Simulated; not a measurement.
Entries from a set of simulations; values are calculated unless marked as measured.

**SrCuNi in the AlB2 type: phonon-mediated transition temperature**

It takes space group P-6m2 (No. 187, hexagonal). The conventional cell has a = 4.055 Å, b = 4.055 Å, c = 4.261 Å, α = 90.00°, β = 90.00°, γ = 120.00°. Sr has 6 Cu at 3.17 Å and 6 Ni at 3.17 Å nearest. Nearest to Cu lie 3 Ni at 2.34 Å and 6 Sr at 3.17 Å. Nearest to Ni lie 3 Cu at 2.34 Å and 6 Sr at 3.17 Å. Farther neighbours are not listed.

| Quantity | Value |
| --- | --- |
| method | DFT PBEsol, scalar-relativistic, plane waves, PAW; PAW set soft_1 |
| program | unnamed code |
| settings of one run | cutoff 420 eV, 9×9×6 k-mesh, Methfessel-Paxton occupations, smearing width 0.2 eV, 12×12×12 scattering mesh, 3×3×2 q-mesh, PAW set soft 1 |
| cost | 9 runs, 16 min in all on 4 threads of Intel Xeon 6975P-C (Granite Rapids), shared host (the runs of this entry) |
| notes | The structure was built from a prototype and need not be the compound’s stable phase. This run has no spin polarisation, although Ni can carry a moment. The program’s warnings: eigensolver not converged. The resistivity is not converged: the component that moves most changes by 18 % between the two finest meshes at 300 K. The structure is a hand-built model. By the run’s own test λ is not converged in the fine mesh: it moves by 10 % between the two finest. The run’s transport test calls it not converged in the mesh; ρ(300 K) moves by 18 % in the component that moves most. The compound is a prototype filled by a generator; whether it can be made, and whether it orders so, was not tested. μ* is a typed number, phonons are harmonic, and spin fluctuations are left out; with λ this near or under μ*(1 + 0.62 λ), the formulas give Tc only to its order of magnitude, or none. |
| meshes | q 3×3×2, k 9×9×6, scattering 12×12×12 |
| coupling constant λ | 0.112 |
| log mean phonon energy ħω_log | 14.2 meV |

In the last run (PBEsol, q 3×3×2, k 9×9×6, scattering 12×12×12), with λ = 0.11 and ħω_log = 14.2 meV, Tc at μ* = 0.13 is under 1 mK by the formulas. In that run Allen and Dynes's formula gives no transition above 0.05 K at μ* = 0.10 or more.

[Hosts, paths, dates, database ids (printed as entryN), source tags and the programs' standing remarks are cut or masked in the printed files.]
